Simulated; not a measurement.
# What other settings do to the phonons of BaAlPb (built on the sites of a database entry of BaAlGe), part 2 of 2

Aim: a phonon run on BaAlPb (built on the sites of a database entry of BaAlGe) at the usual settings, then tests of other inputs against it.

DFT PBEsol, scalar-relativistic, plane waves, PAW.

So far, highest frequency on the path or at a solved wavevector (cm⁻¹): step 3 (response at finite wavevector) 277.

The structure was built from a prototype and need not be the compound's stable phase.

## (4) Test: a typed displacement of 0.3 Å

The change under test: a typed displacement of 0.3 Å. A short step drowns in force noise and a long one picks up anharmonic terms. Against the base run the input also has finite displacements, to which this key belongs, in place of linear response, in the unit cell and a cap on SCF iterations.

File input.yaml:

```yaml
crystal:
  lattice:
    - [4.7220077794, -3.0509e-06, 0.0]
    - [-2.3610012475, 4.0893802192, 0.0]
    - [0.0, 0.0, 5.0455707787]
  atoms:
    - { symbol: Ba, position: [0.0, 0.0, 0.0] }
    - { symbol: Al, position: [0.6666666667, 0.3333333333, 0.5] }
    - { symbol: Pb, position: [0.3333333333, 0.6666666667, 0.5] }
kpoints:
  mp_grid: { grid: [10, 10, 8] }
hamiltonian:
  xc: pbesol
scf:
  occupations: { method: methfessel_paxton, width: 0.15 }
  max_iter: 50
output:
  eigenvalues: true
phonons:
  method: fd
  supercell: [1, 1, 1]
  amplitude: 0.3
```

Launch:

```console
> dft run input.yaml --threads 8 --pin off --max-ram 14336MiB --backend cpu --events-out ev --progress --plain --runs-dir out
```

Numbers of over 12 decimals in the logs are rounded to 6 here.

Output:

```text
[...]
Crystal: 3 atoms, lattice volume = 97.430 Å³
Basis set: ecut = 420 eV, 1907 PW (Γ), exchange–correlation on 64×64×72 points (8 copies of the dense FFT grid, shifted against one another)
Bands: 18, of which v1, the nominal top of the filled ones, is band 14 counted from 1 (13 counted from 0)
Symmetry: 12 space group operations
k-points: 70 of 800 (time reversal used)
[...]
SCF iter   1: F=—  HF=-18143.117080 eV  |F-HF|=—  |Δ(HF+E_count)|=         —  Δρ=2.96e-3  dr2=2.91e-2  ethr=1.77e-3  ⟨swp⟩=7.5  Hψ=7677  notcnv=0
[...]
SCF iter   9: F=-18143.105923 eV  HF=-18143.105923 eV  |F-HF|=1.38e-10  |Δ(HF+E_count)|=   2.05e-9  S|Δr|=    0.00e0  Δρ=4.08e-7  dr2=2.66e-10  ethr=3.70e-12  ⟨swp⟩=6.1  Hψ=6238  notcnv=0
SCF 1 converged in 9 iterations: F = -18143.105923 eV  dr2 = 2.66e-10
[...]
Symmetry: 6 space group operations
k-points: 94 of 800 (time reversal used)
[...]
iter 1 solved again at ethr=1.39e-3 eV; its pass at ethr=3.10e-3 eV (dr2=3.76e-1 eV) is discarded
[...]
SCF iter  10: F=-18142.979099 eV  HF=-18142.979099 eV  |F-HF|=3.64e-12  |Δ(HF+E_count)|=  7.28e-12  S|Δr|=    0.00e0  Δρ=6.85e-8  dr2=1.35e-11  ethr=1.00e-12  ⟨swp⟩=4.1  Hψ=5925  notcnv=0
SCF 2 converged in 10 iterations: F = -18142.979099 eV  dr2 = 1.35e-11
Symmetry: 2 space group operations
k-points: 260 of 800 (time reversal used)
[...]
SCF iter   9: F=-18143.000387 eV  HF=-18143.000387 eV  |F-HF|=7.28e-12  |Δ(HF+E_count)|=  8.73e-11  S|Δr|=    0.00e0  Δρ=2.25e-7  dr2=9.21e-11  ethr=1.00e-12  ⟨swp⟩=5.0  Hψ=18399  notcnv=0
SCF 3 converged in 9 iterations: F = -18143.000387 eV  dr2 = 9.21e-11
[...]
SCF iter   9: F=-18143.073847 eV  HF=-18143.073847 eV  |F-HF|=0.00e0  |Δ(HF+E_count)|=  1.09e-11  S|Δr|=    0.00e0  Δρ=5.20e-8  dr2=3.18e-12  ethr=1.00e-12  ⟨swp⟩=4.0  Hψ=5669  notcnv=0
SCF 4 converged in 9 iterations: F = -18143.073847 eV  dr2 = 3.18e-12
[...]
SCF iter  10: F=-18142.764428 eV  HF=-18142.764428 eV  |F-HF|=7.28e-12  |Δ(HF+E_count)|=  1.09e-11  S|Δr|=    0.00e0  Δρ=9.14e-8  dr2=1.12e-11  ethr=1.00e-12  ⟨swp⟩=4.7  Hψ=17281  notcnv=0
SCF 5 converged in 10 iterations: F = -18142.764428 eV  dr2 = 1.12e-11
[...]
SCF iter   9: F=-18143.105845 eV  HF=-18143.105845 eV  |F-HF|=0.00e0  |Δ(HF+E_count)|=  1.46e-11  S|Δr|=    0.00e0  Δρ=1.57e-7  dr2=4.01e-11  ethr=1.00e-12  ⟨swp⟩=4.8  Hψ=6208  notcnv=0
SCF 6 converged in 9 iterations: F = -18143.105845 eV  dr2 = 4.01e-11
[...]
SCF iter  10: F=-18142.785732 eV  HF=-18142.785732 eV  |F-HF|=1.46e-11  |Δ(HF+E_count)|=  3.64e-12  S|Δr|=    0.00e0  Δρ=6.96e-8  dr2=6.67e-12  ethr=1.00e-12  ⟨swp⟩=4.3  Hψ=16491  notcnv=0
SCF 7 converged in 10 iterations: F = -18142.785732 eV  dr2 = 6.67e-12
the harmonic batch is solved at displacements of 0.01875 Å and a dr2 threshold of 1.0e-9 eV too, to whose constants those of the typed 0.3 Å and 1.0e-9 eV are held (scf.occupations.method, Limitations)
SCF iter   1: F=—  HF=-18143.117080 eV  |F-HF|=—  |Δ(HF+E_count)|=         —  Δρ=2.96e-3  dr2=2.91e-2  ethr=1.77e-3  ⟨swp⟩=7.5  Hψ=7677  notcnv=0
[...]
SCF 8 converged in 9 iterations: F = -18143.105923 eV  dr2 = 2.66e-10
[...]
SCF 9 converged in 7 iterations: F = -18143.105433 eV  dr2 = 5.61e-11
[...]
SCF 10 converged in 7 iterations: F = -18143.105507 eV  dr2 = 3.58e-11
[...]
SCF 11 converged in 7 iterations: F = -18143.105813 eV  dr2 = 2.24e-11
[...]
SCF 12 converged in 7 iterations: F = -18143.104622 eV  dr2 = 6.24e-11
[...]
SCF iter   7: F=-18143.105948 eV  HF=-18143.105948 eV  |F-HF|=0.00e0  |Δ(HF+E_count)|=  4.37e-11  S|Δr|=    0.00e0  Δρ=1.59e-7  dr2=3.72e-11  ethr=1.00e-12  ⟨swp⟩=4.8  Hψ=6214  notcnv=0
SCF 13 converged in 7 iterations: F = -18143.105948 eV  dr2 = 3.72e-11
[...]
SCF iter   7: F=-18143.104710 eV  HF=-18143.104710 eV  |F-HF|=1.09e-11  |Δ(HF+E_count)|=  4.00e-11  S|Δr|=    0.00e0  Δρ=2.09e-7  dr2=5.83e-11  ethr=1.00e-12  ⟨swp⟩=5.0  Hψ=18313  notcnv=0
SCF 14 converged in 7 iterations: F = -18143.104710 eV  dr2 = 5.83e-11
WARN: the harmonic batch is taken at displacements of 0.01875 Å and a dr2 threshold of 1.0e-9 eV from here on, in place of the typed 0.3 Å and 1.0e-9 eV, a step that its levels, its solves or its constants may not bear out (scf.occupations.method, Limitations); of what is allowed (1 % of a squared frequency or a pattern's product, and what the solves leave) the two part by 36.53
[...]
SCF iter   1: F=—  HF=-18143.117080 eV  |F-HF|=—  |Δ(HF+E_count)|=         —  Δρ=2.96e-3  dr2=2.91e-2  ethr=1.77e-3  ⟨swp⟩=7.5  Hψ=7677  notcnv=0
[...]
SCF iter   9: F=-18143.105923 eV  HF=-18143.105923 eV  |F-HF|=1.38e-10  |Δ(HF+E_count)|=   2.05e-9  S|Δr|=    0.00e0  Δρ=4.09e-7  dr2=2.67e-10  ethr=3.26e-12  ⟨swp⟩=4.3  Hψ=6447  notcnv=0
SCF 15 converged in 9 iterations: F = -18143.105923 eV  dr2 = 2.67e-10
[...]
SCF iter   7: F=-18143.105801 eV  HF=-18143.105801 eV  |F-HF|=3.64e-12  |Δ(HF+E_count)|=  1.38e-10  S|Δr|=    0.00e0  Δρ=1.56e-7  dr2=2.73e-11  ethr=1.00e-12  ⟨swp⟩=4.9  Hψ=6440  notcnv=0
SCF 16 converged in 7 iterations: F = -18143.105801 eV  dr2 = 2.73e-11
[...]
SCF iter   7: F=-18143.105819 eV  HF=-18143.105819 eV  |F-HF|=0.00e0  |Δ(HF+E_count)|=  1.13e-10  S|Δr|=    0.00e0  Δρ=1.01e-7  dr2=9.54e-12  ethr=1.00e-12  ⟨swp⟩=4.3  Hψ=16555  notcnv=0
SCF 17 converged in 7 iterations: F = -18143.105819 eV  dr2 = 9.54e-12
[...]
SCF iter   7: F=-18143.105896 eV  HF=-18143.105896 eV  |F-HF|=3.64e-12  |Δ(HF+E_count)|=  1.82e-11  S|Δr|=    0.00e0  Δρ=7.70e-8  dr2=7.65e-12  ethr=1.00e-12  ⟨swp⟩=4.2  Hψ=5952  notcnv=0
SCF 18 converged in 7 iterations: F = -18143.105896 eV  dr2 = 7.65e-12
[...]
SCF iter   7: F=-18143.105598 eV  HF=-18143.105598 eV  |F-HF|=7.28e-12  |Δ(HF+E_count)|=  5.82e-11  S|Δr|=    0.00e0  Δρ=1.22e-7  dr2=1.77e-11  ethr=1.00e-12  ⟨swp⟩=5.0  Hψ=17991  notcnv=0
SCF 19 converged in 7 iterations: F = -18143.105598 eV  dr2 = 1.77e-11
[...]
SCF iter   7: F=-18143.105930 eV  HF=-18143.105930 eV  |F-HF|=3.64e-12  |Δ(HF+E_count)|=  1.46e-11  S|Δr|=    0.00e0  Δρ=8.22e-8  dr2=9.37e-12  ethr=1.00e-12  ⟨swp⟩=4.1  Hψ=5919  notcnv=0
SCF 20 converged in 7 iterations: F = -18143.105930 eV  dr2 = 9.37e-12
[...]
SCF iter   7: F=-18143.105620 eV  HF=-18143.105620 eV  |F-HF|=3.64e-12  |Δ(HF+E_count)|=  1.82e-11  S|Δr|=    0.00e0  Δρ=1.05e-7  dr2=1.49e-11  ethr=1.00e-12  ⟨swp⟩=4.2  Hψ=16555  notcnv=0
SCF 21 converged in 7 iterations: F = -18143.105620 eV  dr2 = 1.49e-11
the harmonic batch is taken at displacements of 0.009375 Å and a dr2 threshold of 8.8e-10 eV from here on, in place of 0.01875 Å and 1.0e-9 eV, a step that its levels, its solves or its constants may not bear out (scf.occupations.method, Limitations); of what is allowed (1 % of a squared frequency or a pattern's product, and what the solves leave) the two part by 0.10
SCF converged after 9 iterations
[...]
Free energy (F): -18143.105923 eV
[...]
Internal energy: -18143.105809 eV  (E = F + TS)
E sigma→0 (E₀):  -18143.105895 eV
Entropy (-TS):   -0.000114 eV (-0.038 meV/atom)
Fermi energy:    8.304434 eV
[...]
--- Band table (eV; the first three rows and the last of 70) ---
  k-point 0: bands = [... 10 lower, 7.0941, 7.1669, 7.1669, 7.3259, 8.4819, 10.8623, 10.8623, 11.6204]
  k-point 1: bands = [... 10 lower, 6.5872, 7.2181, 7.2181, 7.3508, 8.9682, 10.3651, 10.3651, 11.7748]
  k-point 2: bands = [... 10 lower, 5.7918, 7.3534, 7.3534, 7.4683, 9.7702, 9.8164, 9.8164, 11.1485]
  k-point 69: bands = [... 10 lower, 2.7921, 5.6363, 7.1808, 7.7992, 10.6548, 11.2612, 11.9521, 12.4151]
--- Phonons: 6 displaced members + reference (amplitude 0.009375 Å, Σ member SCF iterations 42) ---
  symmetry images taken by strict's conditions (phonons.symmetry_images: auto; settled by no image being taken that strict refuses)
  ASR residual: 3.618e-4 → 0.000e0 eV/Å²; symmetrization residual: 1.804e-4 eV/Å²
  largest component of a force at the reference: 7.4e-17 eV/Å
  ASR residual per site (eV/Å²): 3.62e-4 1.83e-4 1.77e-4
  Γ frequencies (cm⁻¹): -71.10 0.00 0.00 0.00 84.96 84.96 99.92 277.01 277.01
[...]
```

The job ended after 39 s (8 threads of Intel Xeon 6975P-C (Granite Rapids), shared host; peak memory 0.86 GiB).

This step gave:

```yaml
sum_rule_residual_before_enforcement: 3.62e-4 eV/Å²
highest_optical_mode_at_the_zone_centre_no_lo_to_term: 277.0 cm⁻¹
lowest_optical_zone_centre_mode: -71.1 cm⁻¹
```

Patterns of degenerate modes are one choice out of their space. Modes at Γ, with each element's share of the kinetic energy (negative means imaginary):

| mode | frequency (cm⁻¹) | symmetry | Ba % | Al % | Pb % |
| --- | --- | --- | --- | --- | --- |
| 1 | -71.1 | A2'' | 5 | 71 | 24 |
| 2 | 0.0 | acoustic | 37 | 7 | 56 |
| 3 | 0.0 | acoustic | 37 | 7 | 56 |
| 4 | 0.0 | acoustic | 37 | 7 | 56 |
| 5 | 85.0 | E' | 63 | 2 | 35 |
| 6 | 85.0 | E' | 63 | 2 | 35 |
| 7 | 99.9 | A2'' | 58 | 22 | 20 |
| 8 | 277.0 | E' | 0 | 90 | 9 |
| 9 | 277.0 | E' | 0 | 90 | 9 |

With finite displacements and a typed displacement of 0.3 Å in place of linear response, the modes at Γ move by less than 0.1 cm⁻¹. The program judged the typed step too long and went on with 0.009375 Å, as its log says.

## (5) Test: a typed displacement of 0.002 Å

The change under test: a typed displacement of 0.002 Å. A short step drowns in force noise and a long one picks up anharmonic terms. Against the base run the input also has finite displacements, to which this key belongs, in place of linear response, in a 2×2×2 supercell.

input.yaml, the sections that differ from step 4:

```yaml
scf:
  occupations: { method: methfessel_paxton, width: 0.15 }
phonons:
  method: fd
  supercell: [2, 2, 2]
  temperatures: { t_max: 1000, t_step: 50 }
  qpath:
    path:
      - [[0.0, 0.0, 0.0], [0.5, 0.0, 0.0], [0.33333333, 0.33333333, 0.0], [0.0, 0.0, 0.0], [0.0, 0.0, 0.5], [0.5, 0.0, 0.5], [0.33333333, 0.33333333, 0.5], [0.0, 0.0, 0.5]]
      - [[0.5, 0.0, 0.5], [0.5, 0.0, 0.0]]
      - [[0.33333333, 0.33333333, 0.5], [0.33333333, 0.33333333, 0.0]]
    npoints: 10
  amplitude: 0.002
# crystal, kpoints, hamiltonian, output: as in step 4
```

Output:

```text
[...]
Crystal: 24 atoms, lattice volume = 779.443 Å³
Basis set: ecut = 420 eV, 15201 PW (Γ), exchange–correlation on 128×128×144 points (8 copies of the dense FFT grid, shifted against one another)
Bands: 134, of which v1, the nominal top of the filled ones, is band 108 counted from 1 (107 counted from 0)
Symmetry: 96 space group operations
k-points: 15 of 100 (time reversal used)
[...]
SCF iter   1: F=—  HF=-145144.847387 eV  |F-HF|=—  |Δ(HF+E_count)|=         —  Δρ=2.33e-8  dr2=7.02e-12  ethr=1.00e-12  ⟨swp⟩=3.0  Hψ=5130  notcnv=0  defer=5
[...]
SCF iter   2: F=-145144.847387 eV  HF=-145144.847387 eV  |F-HF|=2.91e-11  |Δ(HF+E_count)|=  2.91e-11  S|Δr|=    0.00e0  Δρ=1.70e-8  dr2=3.90e-12  ethr=1.00e-12  ⟨swp⟩=4.5  Hψ=4579  notcnv=0
SCF 1 converged in 2 iterations: F = -145144.847387 eV  dr2 = 3.90e-12
[...]
Symmetry: 1 space group operations
k-points: 51 of 100 (time reversal used)
[...]
SCF iter   8: F=-145144.847381 eV  HF=-145144.847381 eV  |F-HF|=0.00e0  |Δ(HF+E_count)|=  2.91e-11  S|Δr|=    0.00e0  Δρ=1.34e-8  dr2=2.68e-12  ethr=1.00e-12  ⟨swp⟩=6.6  Hψ=30720  notcnv=0
SCF 2 converged in 8 iterations: F = -145144.847381 eV  dr2 = 2.68e-12
[...]
SCF iter   7: F=-145144.847377 eV  HF=-145144.847377 eV  |F-HF|=2.91e-11  |Δ(HF+E_count)|=  2.91e-11  S|Δr|=    0.00e0  Δρ=1.37e-8  dr2=3.14e-12  ethr=1.00e-12  ⟨swp⟩=6.9  Hψ=30942  notcnv=0
SCF 3 converged in 7 iterations: F = -145144.847377 eV  dr2 = 3.14e-12
[...]
SCF iter   7: F=-145144.847378 eV  HF=-145144.847378 eV  |F-HF|=2.91e-11  |Δ(HF+E_count)|=    0.00e0  S|Δr|=    0.00e0  Δρ=1.57e-8  dr2=3.45e-12  ethr=1.00e-12  ⟨swp⟩=6.8  Hψ=31036  notcnv=0
SCF 4 converged in 7 iterations: F = -145144.847378 eV  dr2 = 3.45e-12
[...]
SCF converged after 2 iterations
[...]
Free energy (F): -145144.847387 eV
[...]
Internal energy: -145144.846475 eV  (E = F + TS)
E sigma→0 (E₀):  -145144.847159 eV
Entropy (-TS):   -0.000912 eV (-0.038 meV/atom)
Fermi energy:    8.304434 eV
[...]
--- Band table (eV; the first three rows and the last of 15) ---
  k-point 0: bands = [... 104 lower, 7.5838, 7.6249, 7.6249, 7.6249, 7.6430, 7.6430, 7.6430, 7.6695, ... 22 higher]
  k-point 1: bands = [... 104 lower, 7.5104, 7.6058, 7.6618, 7.6618, 7.6618, 7.7610, 7.7610, 7.7610, ... 22 higher]
  k-point 2: bands = [... 104 lower, 7.4684, 7.4684, 7.9024, 7.9024, 7.9024, 7.9024, 7.9024, 7.9024, ... 22 higher]
  k-point 14: bands = [... 104 lower, 8.0083, 8.0083, 8.5083, 8.5083, 8.6978, 8.6978, 8.6978, 8.6978, ... 22 higher]
[...]
ASR residual: 4.773e-4 → 0.000e0 eV/Å²; symmetrization residual: 2.509e-4 eV/Å²
  largest component of a force at the reference: 4.0e-17 eV/Å
  ASR residual per site (eV/Å²): 2.80e-4 4.77e-4 3.03e-4
  Γ frequencies (cm⁻¹): -71.11 0.00 0.00 0.00 84.96 84.96 99.93 277.01 277.01
[...]
```

It took 96 s on 8 threads; peak memory 6.8 GiB.

Numbers from this step:

```yaml
atoms_in_the_supercell: 24
sum_rule_residual_before_enforcement: 4.77e-4 eV/Å²
lowest_frequency_on_the_path: -94.31 cm⁻¹
lowest_optical_zone_centre_mode: -71.11 cm⁻¹
```

Patterns of degenerate modes are one choice out of their space. The modes at Γ (shares of kinetic energy by element, %) (negative means imaginary):

| mode | frequency (cm⁻¹) | symmetry | Ba % | Al % | Pb % |
| --- | --- | --- | --- | --- | --- |
| 1 | -71.1 | A2'' | 5 | 71 | 24 |
| 2 | 0.0 | acoustic | 37 | 7 | 56 |
| 3 | 0.0 | acoustic | 37 | 7 | 56 |
| 4 | 0.0 | acoustic | 37 | 7 | 56 |
| 5 | 85.0 | E' | 63 | 2 | 35 |
| 6 | 85.0 | E' | 63 | 2 | 35 |
| 7 | 99.9 | A2'' | 58 | 22 | 20 |
| 8 | 277.0 | E' | 0 | 90 | 9 |
| 9 | 277.0 | E' | 0 | 90 | 9 |

With finite displacements and a typed displacement of 0.002 Å in place of linear response, the modes at Γ move by less than 0.1 cm⁻¹.

## (6) Results

- highest optical mode at the zone centre (no LO-TO term), base: 277 cm⁻¹
- lowest optical zone-centre mode, base: -71.1 cm⁻¹
- highest optical mode at the zone centre (no LO-TO term), a typed displacement of 0.3 Å: 277 cm⁻¹
- lowest optical zone-centre mode, a typed displacement of 0.3 Å: -71.1 cm⁻¹
- highest optical mode at the zone centre (no LO-TO term), a typed displacement of 0.002 Å: 277 cm⁻¹
- lowest optical zone-centre mode, a typed displacement of 0.002 Å: -71.1 cm⁻¹

**Reading.** With finite displacements and a typed displacement of 0.3 Å in place of linear response, the modes at Γ move by less than 0.1 cm⁻¹. The program judged the typed step too long and went on with 0.009375 Å, as its log says. With finite displacements and a typed displacement of 0.002 Å in place of linear response, the modes at Γ move by less than 0.1 cm⁻¹. The base run itself has imaginary modes: it ran to its end, but the structure is not a minimum. With no gap, or one that is small against the smearing, the frequencies hang on the k mesh and the smearing, most of all near Kohn anomalies. The phonon runs are without spin polarisation, although the cell has an odd electron count. Spin-orbit coupling is left out, which can matter for the heavy elements here. The starting cell was built on a prototype and not taken from a measurement, so the phase need not exist. These are harmonic frequencies at zero temperature: anharmonic shifts, linewidths and thermal expansion are left out.

[Logs are printed without paths, hosts, clocks, repeated set-up lines and the standing remarks that a program may print on its own settings, such as how far it seeks lower states.]

[Hosts, paths, dates, database ids (printed as entryN), source tags and the programs' standing remarks are cut or masked in the printed files.]
